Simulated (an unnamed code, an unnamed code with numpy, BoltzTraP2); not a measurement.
## KCuI2 (invented, CuAu-ordered zincblende type): Seebeck coefficient, 900 K against p-type doping, fitted and tested on a withheld row

System: KCuI2 (invented, CuAu-ordered zincblende type), 1 K, 1 Cu and 2 I in the cell, space group P-4m2. Cell as run: a = 4.648, b = 4.648, c = 7.640 Å, angles 90.0, 90.0, 90.0°, 4 atoms. From the study “Band extrema and thermoelectric coefficients of KCuI2 (invented, CuAu-ordered zincblende type)”.

Method: DFT PBE, scalar-relativistic, plane waves, PAW (unnamed code). Settings shared by all rows: cutoff 420 eV. Semilocal functionals usually give gaps that are too small, and light masses that are too light along with them. Spin–orbit coupling is left out, which can shift and split bands of the heavier elements. The structure was built on a prototype and is not known to exist; its stability against other structures was not tested.

Boltzmann transport in rigid bands with a constant relaxation time, without phonon drag. Mean of the diagonal.

The table, with one value held back:

```csv
p-type doping (cm⁻³),"Seebeck coefficient, 900 K (μV/K)"
1.000e17,308.3
1.000e18,815.5
3.000e18,742.8
1.000e19,641.6
3.000e19,547.2
1.000e20,443.5
3.000e20,?
1.000e21,245.7
```

What Seebeck coefficient, 900 K should the row at p-type doping = 3.000e20 cm⁻³ hold? Fit a suitable law to the other rows.

**Law.** For a non-degenerate semiconductor the Seebeck coefficient moves by (k/e) ln 10 = 198 μV/K for each decade of carriers, a straight line in log10 n. Only rows with |S| over 200 μV/K (a picked bound, near the onset of degeneracy) and past any maximum of |S| are used. In symbols, S = c0 + c1 log10 n, with Seebeck coefficient, 900 K in μV/K.

**Fit.** Least squares on 5 rows: the means are 19.5908 for log10 n and 524.16 for the value; the sums about the means are Sxx = 3.75583 and Sxy = -740.939. So c1 = Sxy/Sxx = -197.277 and c0 = 524.16 − c1 × 19.5908 = 4388.97.

```csv
p-type doping (cm⁻³),log10 n,computed,fit,computed − fit
3.000e18,18.477,742.8,743.88,-1.08
1.000e19,19,641.6,640.71,0.89
3.000e19,19.477,547.2,546.61,0.59
1.000e20,20,443.5,443.43,0.07
1.000e21,21,245.7,246.15,-0.45
```

The slope is -197 μV/K a decade, 99 % of the non-degenerate 198.

**Prediction.** At p-type doping = 3.000e20 cm⁻³, log10 n = 20.477, so the law predicts 349.33 μV/K. The computed value is 349.0 μV/K, 0.33 below the prediction (0.1 % of it). The row lies between fitted rows, so this is an interpolation. The miss is smaller than the rms residual of the fit, 0.71.

Wall times in the study that this comes from, which may hold more runs than are used here (unnamed code, PBE, KCuI2, 4 atoms, cutoff 420 eV), all on 2 threads of AMD EPYC 9R45 (Zen 5), shared host:

| run | k-mesh | dense mesh | runs | wall time |
| --- | --- | --- | --- | --- |
| SCF | 4×4×4 | – | 1 | 1.5 s |
| cell relaxation | 4×4×4 | – | 1 | 14 s |
| cell relaxation | 6×6×4 | – | 2 | 5.8 to 16 s each |
| SCF, dense-mesh levels and bands, from a saved state | 6×6×4 | 12×12×8 | 1 | 14 s |
| SCF and states at listed k-points, from a saved state | 6×6×4 | – | 3 | 3.5 to 16 s each |

[Launcher and loader lines and one remark on files are left out of these logs.]

[Logs are printed without paths, hosts, clocks, repeated set-up lines and the standing remarks that a program may print on its own settings, such as how far it seeks lower states.]

[Hosts, paths, dates, database ids (printed as entryN), source tags and the programs' standing remarks are cut or masked in the printed files.]
